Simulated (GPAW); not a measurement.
# Te K ELNES/XANES of zinc-blende (ZnTe)₁₋ₓ(CdTe)ₓ at x = 0.125 from DFT, part 2 of 3

Aim: the Te K edge in zinc-blende (ZnTe)₁₋ₓ(CdTe)ₓ at x = 0.125, one member of a composition series.

GPAW 26.7.0; X-ray absorption from dipole matrix elements to empty bands, plane-wave PAW LDA.

So far. Step 3 (Ground state of the crystal): The mesh shows a gap of 0.88 eV. The excited electron is kept all the same, so that all members of the series, with or without a gap, are treated alike.

**5. Spectrum with XCH, Te atom 2**

The holes are 8.7 Å apart. In GPAW the data set carries the hole's charge, so charge=0 means a charged cell and charge=-1 a neutral one. The excited electron is kept in the cell, where it fills the lowest empty states and screens the hole. After the field has converged, empty bands are computed with the density fixed and the dipole matrix elements are summed.

The absorber has 4 Zn at 2.66 Å (tetrahedral).

The input, xas.py:

```python
import numpy as np
from ase import Atoms
from ase.parallel import parprint, paropen
from gpaw import GPAW, PW, FermiDirac, Mixer, MixerDif, setup_paths
from gpaw.test import gen
setup_paths.insert(0, '.')
gen('Te', name='fch1s', xcname='LDA', corehole=(1, 0, 1), write_xml=True)
from gpaw.mpi import world
world.barrier()

atoms = Atoms('ZnTeZnTeZnTeCdTeZnTeZnTeZnTeZnTe',
    cell=[[0, 6.151125, 6.151125],
     [6.151125, 0, 6.151125],
     [6.151125, 6.151125, 0]],
    scaled_positions=[[0.0005145, 0.9991699, 0.9989824],
     [0.1250821, 0.124328, 0.1236299],
     [0.999216, 0.9994423, 0.4981731],
     [0.1298153, 0.1094858, 0.6283635],
     [0.9999858, 0.4990937, 0.0009564],
     [0.1297429, 0.6285477, 0.1121705],
     [0.0004974, 0.498352, 0.5015919],
     [0.1302028, 0.6289421, 0.6301647],
     [0.5004333, 0.9980732, 0.9985158],
     [0.6256605, 0.1228609, 0.1237213],
     [0.5003149, 0.0002997, 0.4982927],
     [0.6248533, 0.1251547, 0.6231758],
     [0.5003947, 0.496867, 0.9983134],
     [0.6254494, 0.6230108, 0.1225848],
     [0.5010574, 0.5001108, 0.4968599],
     [0.6112459, 0.6293238, 0.6277619]],
    pbc=True)
atoms.calc = calc = GPAW(legacy_gpaw=True, mode=PW(400, force_complex_dtype=True), xc='LDA', setups={1: 'fch1s'},
    kpts={'size': (3, 3, 3), 'gamma': True}, occupations=FermiDirac(0.04),
    charge=-1, mixer=Mixer(0.1, 5, 50), maxiter=150,
    convergence={'density': 0.0001, 'eigenstates': 1e-6}, txt='scf.txt')
energy = atoms.get_potential_energy() + calc.get_reference_energy()
ef = calc.get_fermi_level()
out = dict(energy=energy, fermi=ef, forces=atoms.get_forces().tolist())
parprint(f'all-electron energy {energy:.4f} eV, Fermi level {ef:.4f} eV')
ev = np.array([[calc.get_eigenvalues(k, s) for k in range(len(calc.get_ibz_k_points()))] for s in range(calc.get_number_of_spins())])
out['homo'], out['lumo'], out['counts'] = ev[ev < ef].max(), ev[ev > ef].min(), sorted(set((ev < ef).sum((0, 2)).tolist()))
out['filled'] = (ev[:, 0] < ef).sum(1).tolist()

from ase.units import Ha
from gpaw.xas import dipole_matrix_elements
nb = int(calc.get_number_of_electrons() / 2) + 237
top, nb = nb, nb + 8 + nb // 12
nscf = calc.fixed_density(kpts={'size': (3, 3, 3), 'gamma': True}, nbands=nb,
    convergence={'bands': top, 'eigenstates': 5e-3}, maxiter=60, txt='nscf.txt')
cell = atoms.cell.array
ops = [cell.T @ U.T @ np.linalg.inv(cell.T) for U in nscf.wfs.kd.symmetry.op_scc]
filled = [72]  # bands filled in the ground state, by spin
E = np.arange(-6, 30, 0.1)
fwhm = np.interp(E, [4, 25], [9.89, 9.89])
Y, X, zero, highest = 0, 0, 1e9, 1e9
for spin in range(nscf.get_number_of_spins()):
    wfs = nscf.wfs
    mine = wfs.bd.get_slice()  # this rank's bands
    A = dipole_matrix_elements(wfs.setups[1])
    eps = np.zeros((wfs.kd.nibzkpts, nb))
    d = np.zeros((3, A.shape[1], wfs.kd.nibzkpts, nb), complex)
    for kpt in wfs.kpt_u:
        if kpt.s == spin and 1 in kpt.P_ani:
            eps[kpt.k, mine] = kpt.eps_n * Ha
            d[:, :, kpt.k, mine] = (kpt.weight * wfs.nspins / 2) ** 0.5 * np.inner(A, kpt.P_ani[1])
    world.sum(eps)
    world.sum(d)
    T = np.einsum('amkn,bmkn->abkn', d, d.conj()).real
    T = sum(np.einsum('ai,ijkn,bj->abkn', R, T, R) for R in ops) / len(ops)
    empty = np.ones_like(eps, bool) & (np.arange(nb) >= filled[spin])
    zero, highest = min(zero, eps[empty].min()), min(highest, eps[:, top - 1].min())
    lines = [(eps, T, empty)] if spin == 0 else lines + [(eps, T, empty)]
for eps, T, empty in lines:
    f = np.einsum('aakn->akn', T).reshape(3, -1)
    x = eps.ravel() - zero
    w = np.interp(x, E, fwhm) / 2.35482
    g = np.exp(-0.5 * ((E[:, None] - x) / w) ** 2) / (w * (2 * np.pi) ** 0.5)
    Y = Y + (f * empty.ravel()) @ g.T
    X = X + (f * ~empty.ravel()) @ g.T
out.update(E=E.round(2).tolist(), xas=Y.tolist(), xes=X.tolist(), zero=zero, valid=highest - zero, nk=len(eps), nb=nb)
for i in range(0, len(E), 10):
    parprint(f'{E[i]:7.2f}', *(f'{v:10.3e}' for v in Y[:, i]))
import json
with paropen('out.json', 'w') as f:
    json.dump(out, f)
```

Launch:

```console
$ OMP_NUM_THREADS=1 mpirun -n 4 gpaw python xas.py
```

Numbers of over 12 decimals in the logs are rounded to 6 here.

Output:

```text
Input parameters:
  charge: -1
  convergence: {density: 0.0001,
                eigenstates: 1e-06}
  kpts: {gamma: True,
         size: (3, 3, 3)}
  maxiter: 150
  mixer: {backend: pulay,
          beta: 0.1,
          method: separate,
          nmaxold: 5,
          weight: 50}
  mode: {ecut: 400.0,
         force_complex_dtype: True,
         name: pw}
  occupations: {fixmagmom: False,
                name: fermi-dirac,
                width: 0.04}
  setups: {1: fch1s}

Initialize ...

[... PAW data sets ...]

Reference energy: -1938766.078006  # eV

Spin-paired calculation

[... convergence settings ...]
Symmetries present (total): 1
  [... symmetry matrices ...]

27 k-points: 3 x 3 x 3 Monkhorst-Pack grid
14 k-points in the irreducible part of the Brillouin zone
       k-points in crystal coordinates                weights
   0:     0.00000000    0.00000000    0.00000000          1/27
   1:     0.00000000    0.00000000    0.33333333          2/27
   2:     0.00000000    0.33333333   -0.33333333          2/27
   3:     0.00000000    0.33333333    0.00000000          2/27
   4:     0.00000000    0.33333333    0.33333333          2/27
   5:     0.33333333   -0.33333333   -0.33333333          2/27
   6:     0.33333333   -0.33333333    0.00000000          2/27
   7:     0.33333333   -0.33333333    0.33333333          2/27
   8:     0.33333333    0.00000000   -0.33333333          2/27
   9:     0.33333333    0.00000000    0.00000000          2/27
          ...
  13:     0.33333333    0.33333333    0.33333333          2/27

Wave functions: Plane wave expansion
  Cutoff energy: 400.000 eV
  Number of coefficients (min, max): 8393, 8492
  Pulay-stress correction: 0.000000 eV/Ang^3 (de/decut=0.000000)
  Using FFTW library
  Wavefunction extrapolation:
    Improved wavefunction reuse through dual PAW basis

Occupation numbers: Fermi-Dirac:
  width: 0.0400  # eV

Eigensolver
   Davidson(niter=2)

Densities:
  Coarse grid: 42*42*42 grid
  Fine grid: 84*84*84 grid
  Total Charge: 0.000000

Density mixing:
  Method: separate
  Backend: pulay
  Linear mixing parameter: 0.1
  old densities: 5
  Width of damping distribution: 1.1
  Damping of long wavelength oscillations: 50

[... Hamiltonian set-up ...]
Number of atoms: 16
Number of atomic orbitals: 104
Number of bands in calculation: 91
Number of valence electrons: 145
Bands to converge: occupied

... initialized

Initializing position-dependent things.

Density initialized from atomic densities
Creating initial wave functions:
  91 bands from LCAO basis set

                              Zn

                                      Zn

              Zn
                          Te
                              Zn
                Te
                     Zn             Zn
                  Te

         Te             Te
              Zn
              Te   Cd
                Te

       Te

Atomic positions and initial magnetic moments

Positions:
   0 Zn    12.290885    6.148030    6.149184    ( 0.0000,  0.0000,  0.0000)
   1 Te     1.525220    1.529859    1.534153    ( 0.0000,  0.0000,  0.0000)
   2 Zn     9.212020    9.210628   12.293997    ( 0.0000,  0.0000,  0.0000)
   3 Te     4.538603    4.663653    1.471971    ( 0.0000,  0.0000,  0.0000)
   4 Zn     3.075871    6.156921    9.221025    ( 0.0000,  0.0000,  0.0000)
   5 Te     4.556250    1.488040    4.664340    ( 0.0000,  0.0000,  0.0000)
   6 Cd     6.150780    3.088414    3.068485    ( 0.0000,  0.0000,  0.0000)
[...]
13 Te     4.586252    4.601252    7.679435    ( 0.0000,  0.0000,  0.0000)
  14 Zn     6.132491    6.138314    6.158311    ( 0.0000,  0.0000,  0.0000)
  15 Te     7.732491    7.621292    7.630899    ( 0.0000,  0.0000,  0.0000)

Unit cell:
           periodic     x           y           z      points  spacing
  1. axis:    yes    0.000000    6.151125    6.151125    42     0.1691
  2. axis:    yes    6.151125    0.000000    6.151125    42     0.1691
  3. axis:    yes    6.151125    6.151125    0.000000    42     0.1691

  Lengths:   8.699004   8.699004   8.699004
  Angles:   60.000000  60.000000  60.000000

Effective grid spacing dv^(1/3) = 0.1845

iter:   1   -61.977852
iter:   2   -61.823028   -0.23  -1.32
iter:   3   -60.332316   -1.20  -1.35
iter:   4   -60.329494   -1.84  -1.54
iter:   5   -60.306954c  -2.12  -1.61
iter:   6   -60.251966   -2.73  -2.37
iter:   7   -60.247838c  -3.19  -2.55
iter:   8   -60.245185c  -3.61  -2.71
iter:   9   -60.245435c  -4.17  -2.98
iter:  10   -60.244089c  -4.58  -3.24
iter:  11   -60.244115c  -5.79  -3.43
iter:  12   -60.244089c  -5.94  -3.47
iter:  13   -60.244061c  -6.11c -3.48
iter:  14   -60.244051c  -5.59  -3.57
iter:  15   -60.244035c  -6.69c -3.90
iter:  16   -60.244033c  -6.05c -3.94
iter:  17   -60.244033c  -6.94c -4.11c

Converged after 17 iterations.

Dipole moment: (-42.046944, -39.537988, -39.636511) |e|*Ang

Energy contributions relative to reference atoms: (reference = -1938766.078006)

Kinetic:       +109.295676
Potential:      -99.273745
External:        +0.000000
XC:             -70.918210
Entropy (-ST):   -0.006536
Local:           +0.655515
SIC:             +0.000000
--------------------------
Free energy:    -60.247300
Extrapolated:   -60.244033

Showing only first 2 kpts
 Kpt  Band  Eigenvalues  Occupancy
  0    70      3.64084    2.00000
  0    71      3.67328    2.00000
  0    72      4.26584    2.00000
  0    73      5.13215    1.99884

  1    70      3.42360    2.00000
  1    71      3.44224    2.00000
  1    72      5.05653    1.99982
[...]
Fermi level: 5.43021

No gap
No difference between direct/indirect transitions

Forces in eV/Ang:
  0 Zn   -0.40205   -0.43657   -0.43575
  1 Te    0.00524    0.00216    0.00116
  2 Zn    0.43477    0.40136   -0.43099
  3 Te    0.00909    0.01125    0.06635
  4 Zn    0.43068   -0.43379    0.39687
  5 Te   -0.02506    0.05157    0.00003
  6 Cd    0.02519   -0.03281   -0.02337
[...]
13 Te    0.01273    0.00913   -0.06530
 14 Zn   -0.01108    0.02327    0.00894
 15 Te    0.00663    0.00959   -0.00131
Scalar-relativistic atomic LDA calculation for Te (Tellurium, Z=52)
Core hole in 1s state (1s occupation: 1.0)
750 radial gridpoints.
|------------------------------------------------|
|------------------------------------------------|
[... the atom generator's iteration count ...]

Energy contributions:
-------------------------
Kinetic:    +5831.321357
XC:          -153.513662
Potential: -11291.352197
-------------------------
Total:      -5613.544503

state      eigenvalue         ekin         rmax
-----------------------------------------------
1s^1.0 : -1185.210848  1493.397688        0.018
2s^2.0 :  -184.998891   318.100813        0.100
2p^6.0 :  -168.074627   302.795167        0.080
3s^2.0 :   -37.640471    92.789286        0.288
3p^6.0 :   -31.872313    86.742867        0.280
3d^10.0:   -22.685311    79.709545        0.231
4s^2.0 :    -6.878637    26.496093        0.685
4p^6.0 :    -5.026799    23.022209        0.715
4d^10.0:    -2.212504    16.857816        0.777
5s^2.0 :    -0.963070     4.683437        1.695
5p^4.0 :    -0.571806     3.187339        1.973
-----------------------------------------------
(units: Bohr and Hartree)

Generating PAW setup
Kinetic energy of the core from tauc = 5969.273166888248
Cutoffs:
rc(s)=2.230
rc(p)=2.260
rc(d)=2.340
rc(vbar)=2.160
rc(comp)=2.160
rc(nct)=2.340

Kinetic energy of the core states: 5809.205126
Charge: 1.0
Core electrons: 45.0
Valence electrons: 6.0
Pseudo-core charge: 1.309408
Shape function alpha=2.143
Pseudo-electron charge 8.249732
state    eigenvalue         norm
--------------------------------
5s(2) :    -0.963070     1.337789
*s    :     0.036930
5p(4) :    -0.571806     1.066187
*p    :     0.428194
*d    :     0.000000
--------------------------------

Diagonalizing with gridspacing h=0.050

state   all-electron     PAW
-------------------------------
5s:      -0.963070    -0.968339
5p:      -0.571806    -0.574561
*d:                   -0.150635
*f:                   -0.022715
-------------------------------
all-electron energy -1938826.3220 eV, Fermi level 5.4302 eV
[...]
27.00  1.122e-08  1.122e-08  1.125e-08
  28.00  1.096e-08  1.095e-08  1.100e-08
  29.00  1.063e-08  1.062e-08  1.068e-08
```

It took 7.5 min on 4 MPI ranks of Arm Neoverse V2, shared host; peak memory 0.8 GiB.

The Te K spectrum, Te atom 2, excited-electron core hole (neutral cell) (energy from the bottom of the conduction band, which holds the excited electron; intensity scaled to a mean of 1 over the first 20 eV):

```csv
E (eV),intensity
-2.00,0.35
-1.25,0.44
-0.50,0.53
0.25,0.62
1.00,0.72
1.75,0.81
2.50,0.90
3.25,0.97
4.00,1.04
4.75,1.09
5.50,1.12
6.25,1.14
7.00,1.14
7.75,1.13
8.50,1.12
9.25,1.10
10.00,1.07
10.75,1.04
11.50,1.02
12.25,1.00
13.00,0.98
13.75,0.97
14.50,0.97
15.25,0.97
16.00,0.98
16.75,0.98
17.50,0.99
18.25,1.00
19.00,1.01
19.75,1.01
20.50,1.01
21.25,1.00
22.00,0.99
22.75,0.98
23.50,0.97
24.25,0.95
25.00,0.94
25.75,0.92
26.50,0.91
27.25,0.89
28.00,0.88
```

Main maxima below 23 eV (height): 6.8 eV (1.14) and 20.0 eV (1.01). A K edge sees empty p states on the absorber.

The energy difference (zero at 31877 eV) isn't read as a photon energy: for so heavy an absorber the terms left out (the hole's spin, the functional's error) amount to tens of eV or more.

**6. Reference energy of the cell**

The absorbing element, whose data set is made anew, changes for the next run, so it gets a reference energy of its own.

The input, scf.py:

```python
import numpy as np
from ase import Atoms
from ase.parallel import parprint, paropen
from gpaw import GPAW, PW, FermiDirac, Mixer, MixerDif, setup_paths
from gpaw.test import gen
setup_paths.insert(0, '.')
gen('Zn', name='nch1s', xcname='LDA', corehole=(1, 0, 0), write_xml=True)
from gpaw.mpi import world
world.barrier()

atoms = Atoms('ZnTeZnTeZnTeCdTeZnTeZnTeZnTeZnTe',
    cell=[[0, 6.151125, 6.151125],
     [6.151125, 0, 6.151125],
     [6.151125, 6.151125, 0]],
    scaled_positions=[[0.0005145, 0.9991699, 0.9989824],
     [0.1250821, 0.124328, 0.1236299],
     [0.999216, 0.9994423, 0.4981731],
     [0.1298153, 0.1094858, 0.6283635],
     [0.9999858, 0.4990937, 0.0009564],
     [0.1297429, 0.6285477, 0.1121705],
     [0.0004974, 0.498352, 0.5015919],
     [0.1302028, 0.6289421, 0.6301647],
     [0.5004333, 0.9980732, 0.9985158],
     [0.6256605, 0.1228609, 0.1237213],
     [0.5003149, 0.0002997, 0.4982927],
     [0.6248533, 0.1251547, 0.6231758],
     [0.5003947, 0.496867, 0.9983134],
     [0.6254494, 0.6230108, 0.1225848],
     [0.5010574, 0.5001108, 0.4968599],
     [0.6112459, 0.6293238, 0.6277619]],
    pbc=True)
atoms.calc = calc = GPAW(legacy_gpaw=True, mode=PW(400, force_complex_dtype=True), xc='LDA', setups={0: 'nch1s'},
    kpts={'size': (3, 3, 3), 'gamma': True}, occupations=FermiDirac(0.02),
    charge=0, mixer=Mixer(0.1, 5, 50), maxiter=150,
    convergence={'density': 0.0001, 'eigenstates': 1e-6}, txt='scf.txt')
energy = atoms.get_potential_energy() + calc.get_reference_energy()
ef = calc.get_fermi_level()
out = dict(energy=energy, fermi=ef, forces=atoms.get_forces().tolist())
parprint(f'all-electron energy {energy:.4f} eV, Fermi level {ef:.4f} eV')
ev = np.array([[calc.get_eigenvalues(k, s) for k in range(len(calc.get_ibz_k_points()))] for s in range(calc.get_number_of_spins())])
out['homo'], out['lumo'], out['counts'] = ev[ev < ef].max(), ev[ev > ef].min(), sorted(set((ev < ef).sum((0, 2)).tolist()))
out['filled'] = (ev[:, 0] < ef).sum(1).tolist()
import json
with paropen('out.json', 'w') as f:
    json.dump(out, f)
```

Launch:

```console
$ OMP_NUM_THREADS=1 mpirun -n 4 gpaw python scf.py
```

Output:

```text
Input parameters:
  convergence: {density: 0.0001,
                eigenstates: 1e-06}
  kpts: {gamma: True,
         size: (3, 3, 3)}
  maxiter: 150
  mixer: {backend: pulay,
          beta: 0.1,
          method: separate,
          nmaxold: 5,
          weight: 50}
  mode: {ecut: 400.0,
         force_complex_dtype: True,
         name: pw}
  occupations: {fixmagmom: False,
                name: fermi-dirac,
[...]
*s    :     0.771506
4p(0) :    -0.045217     1.008310
*p    :     0.954783
3d(10):    -0.383140     0.154691
*d    :     0.616860
--------------------------------

Diagonalizing with gridspacing h=0.050

state   all-electron     PAW
-------------------------------
4s:      -0.228494    -0.228671
4p:      -0.045217    -0.045275
3d:      -0.383140    -0.383726
*f:                    0.072913
-------------------------------
all-electron energy -1970703.2678 eV, Fermi level 4.1526 eV
[key lines of the parts left out:]
Converged after 14 iterations.
Dipole moment: (-41.149699, -38.624329, -38.728834) |e|*Ang
Free energy:    -52.020075
Fermi level: 4.15261
```

The job ended after 93 s (4 MPI ranks; peak memory 0.41 GiB; 6.2 min of CPU time).

Reference energy: -1970703.268 eV with the cores included.

(Part 2 of 3 ends here.)

[Banner, clock and machine lines of the logs are left out without a mark of their own.]

[Logs are printed without paths, hosts, clocks, repeated set-up lines and the standing remarks that a program may print on its own settings, such as how far it seeks lower states.]

[Hosts, paths, dates, database ids (printed as entryN), source tags and the programs' standing remarks are cut or masked in the printed files.]

[Lists of maxima count a maximum above −3 eV only where it reaches 4 % of the highest in the window and stands out from its surroundings by 2 % of it (1.5 % where it reaches 55 %); shoulders and weaker maxima are passed over, and of the rest the first, up to two pre-edge ones and the few strongest are named.]
